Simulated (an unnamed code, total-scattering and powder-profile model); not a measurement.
# The PDF of ZnNi3B

Space group Pm-3m (no. 221), a = 3.7622 Å.

```csv
site,atom,x,y,z
1a,Zn,0,0,0
3c,Ni,1/2,1/2,0
1b,B,1/2,1/2,1/2
```

The structure is made up (other elements in a known structure type) and was relaxed with DFT (PBEsol) in that symmetry; it need not be stable.

Simulated PDF in the usual small-box form: Gaussian pair peaks weighted by bi bj/⟨b⟩² (atomic numbers for X-rays), the baseline −4πρ₀r, resolution damping and a Fourier cut at Qmax. Settings: X-ray weights (bi = Z), Uiso Zn 0.0125, Ni 0.0133, B 0.0155 Å², Qmax 30 Å⁻¹, Qdamp 0.04 Å⁻¹, Qbroad 0.017 Å⁻¹, δ₂ 0 Å², r up to 20.0 Å.

Predict G(r) up to 20 Å.

| maximum (Å) | G (Å⁻²) | heaviest pairs near it |
| --- | --- | --- |
| 2.66 | 9.6 | Zn–Ni 2.660 Å, 12 per Zn on average; Ni–Ni 2.660 Å, 8 per Ni on average |
| 3.76 | 0.2 | Ni–Ni 3.762 Å, 6 per Ni on average; Zn–Zn 3.762 Å, 6 per Zn on average |

Weights bi bj/⟨b⟩² an atom pair: Zn–Zn 1.59, Zn–Ni 1.48, Zn–B 0.26, Ni–Ni 1.38, Ni–B 0.25, B–B 0.04.

Further pairs under 3.3 Å, not among the heaviest above: Ni–B 1.881 Å, 2 per Ni; Zn–B 3.258 Å, 8 per Zn.

Maxima of clear prominence from the shortest distance on, r in Å (G in Å⁻²): 2.66 (9.6), 3.76 (0.2), 4.60 (9.2), 5.33 (0.3), 5.94 (4.7), 7.03 (10.7), 7.98 (4.2), 9.58 (10.3), 10.30 (2.0), 11.00 (2.1), 11.58 (5.7), 12.17 (0.6), 12.70 (-1.3), 13.32 (4.6), 13.84 (7.3), 14.82 (1.9), 15.33 (4.6), 16.17 (6.1), 17.43 (4.9), 18.63 (1.1), 19.69 (2.3).

The run (unnamed code, cell relaxation, PBEsol, spin-polarised, ZnNi3B, 5 atoms, k-mesh 8×8×8, cutoff 420 eV) took 32 s on 4 threads of Intel Xeon at 2.60GHz (Ice Lake), shared host.

[Logs are printed without paths, hosts, clocks, repeated set-up lines and the standing remarks that a program may print on its own settings, such as how far it seeks lower states.]

[A formula made up here can match a known compound.]
